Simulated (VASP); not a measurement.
# Work function of La(0001) from the bulk Fermi level, aligned through core potentials

## Problem

The work function of a metal face sets how readily it emits electrons and enters the energy balance at a contact. For the close-packed face of lanthanum in simple hexagonal close packing it can be computed from a slab with vacuum on both sides. The slab's Fermi level, however, belongs to a film about 2 nm thick. Its electrons are confined across the film, and its level swings with thickness as subbands cross it. For a macroscopic crystal the bulk Fermi level is wanted, but that comes from a separate calculation with a different zero of energy.

The data below are computed values for a clean surface, from density-functional theory with the PBEsol functional. Core potentials are given as potential energies of an electron.

| quantity | symbol | value | unit | origin |
| --- | --- | --- | --- | --- |
| Fermi level of the bulk crystal, on that run's own zero | E_b | 8.408 | eV | computed [1] |
| vacuum level above the upper face, on the slab's zero | V_vac | 7.847 | eV | computed [1] |
| Fermi level of the slab | E_s | 4.552 | eV | computed [1] |
| distance between the slab's outer atomic planes | t | 20.74 | Å | computed [1] |
| electrostatic potential at the core of La in the bulk | C(b,La) | −95.4987 | eV | computed [1] |
| the same at the La atom nearest the middle of the slab | C(s,La) | −99.3163 | eV | computed [1] |
| core potential at the outermost atom, La | C(s,out) | −99.6483 | eV | computed [1] |
| core potential at the La atom of the next layer outwards | C(s,next) | −99.3692 | eV | computed [1] |

[1] Computed: VASP 6.6.1, plane waves and PAW, Kohn-Sham DFT, PBEsol.

1. Show how a core potential connects the two zeros, and find the shift between them.
2. Place the bulk Fermi level on the slab's scale and find the work function.
3. Find the work function from the slab's own Fermi level.
4. Judge from the core potentials whether the difference between the two results has a meaning.

## Solution

### A core potential as a common marker

In a periodic cell the charge density fixes the electrostatic potential only up to a constant. The constant is set by convention, and it differs between a cell filled with metal and one that is partly vacuum.

Deep inside a sufficiently thick slab the charge density is that of the bulk. There the two potentials have the same shape and differ by a constant δ alone. The potential at an atomic core, read in the same way in both runs, reveals it:

δ = C_s,La − C_b,La

δ = −99.3163 eV − (−95.4987 eV) = −3.818 eV

The approximation is that the atom nearest the middle of the slab already has bulk surroundings.

### The bulk Fermi level below the vacuum

A constant added to the potential moves every electron level by the same amount. On the slab's zero the bulk Fermi level is therefore

E_b′ = E_b + δ = 8.408 eV − 3.818 eV = 4.590 eV

and the work function is

Φ = V_vac − E_b′ = 7.847 eV − 4.590 eV = 3.257 eV

Grouping the terms by run shows that the arbitrary zeros have dropped out:

Φ = (V_vac − C_s,La) − (E_b − C_b,La)

Each bracket contains energies from one run only. Each input enters with a factor of +1 or −1, so an error of 0.05 eV in a core potential of about 100 eV passes undiminished into Φ.

### The film's own Fermi level

The direct reading needs no alignment:

Φ_dir = V_vac − E_s = 7.847 eV − 4.552 eV = 3.295 eV

The film's Fermi level lies slightly below the aligned bulk level:

Δ_q = E_s − E_b′ = 4.552 eV − 4.590 eV = −0.038 eV

### How bulk-like is the middle?

The next layer outwards from the middle has a core potential that differs by

ΔC = C_s,next − C_s,La = −99.3692 eV − (−99.3163 eV) = −0.053 eV

At the outermost atom the difference from the middle is much larger:

C_s,out − C_s,La = −99.6483 eV − (−99.3163 eV) = −0.332 eV

Using the surface atom as the marker would thus have raised the work function by 0.332 eV, purely through a wrong alignment. Most of the surface disturbance has died out near the middle, but a change of about 0.05 eV from one layer to the next remains.

| quantity | estimate | reference | unit | estimate less reference |
| --- | --- | --- | --- | --- |
| work function by the bulk reference; reference: the slab's own Fermi level | 3.257 | 3.295 (a) | eV | −0.038 |

(a) Full calculation, as in [1].

### What the agreement means

The two routes agree within their resolution. Their difference of 0.038 eV is smaller than the remaining step between the inner layers, and the choice of k mesh can matter at a few hundredths of an eV. It should not be read as the size of a confinement shift. Nor does this single thickness show that the bulk route has converged sooner, although that is its expected advantage: it needs only a bulk-like middle, whereas the direct route needs the film's subbands to have merged into the bulk bands.

The comparison is also a limited one. Both results use the same vacuum level, which cancels in their difference, so an error in the surface dipole would go unseen. The reference is a second reading of the calculation, not a measurement.

One condition on the marker is particular to lanthanum. Its stable form at room temperature is double hexagonal close-packed, with two kinds of atomic site. In that stacking, the bulk and slab markers would have to be taken at the same kind of site. The crystal computed here has simple hexagonal close packing, in which all bulk sites are equivalent, so this difficulty is absent. The work function found belongs to that simple stacking.

The bulk Fermi level is therefore carried to the slab by the core-potential shift, and the work function that follows is 3.26 eV within this PBEsol model, with an alignment doubt of roughly 0.05 eV.

### The next calculation

The next step is a series of thicker slabs, with the bulk run repeated at the slab's plane-wave cutoff (320 eV instead of 420 eV) and with a denser k mesh along the surface normal.

In the full calculation the core potential rises and falls in turn from the surface inwards, by a smaller step each time. If this pattern continues in a thicker slab, the marker will settle slightly below its present value and Φ will rise, probably by no more than a few hundredths of an eV. The direct value should swing to either side of the bulk-referenced one, by less and less as the slab thickens. Matching the cutoff and refining the mesh could move Φ either way.

Measured cost of this study's runs, whether or not they are used above (VASP, PBEsol, La), all on 4 MPI ranks of Intel Xeon Platinum 8559C (Emerald Rapids), shared host:

| run | atoms | k-mesh | cutoff | wall time |
| --- | --- | --- | --- | --- |
| cell relaxation | 2 | 12×12×7 | 420 eV | 1.9 min |
| relaxation of atoms | 8 | 12×12×1 | 320 eV | 8.4 min |
| SCF | 8 | 12×12×1 | 320 eV | 4.2 min |
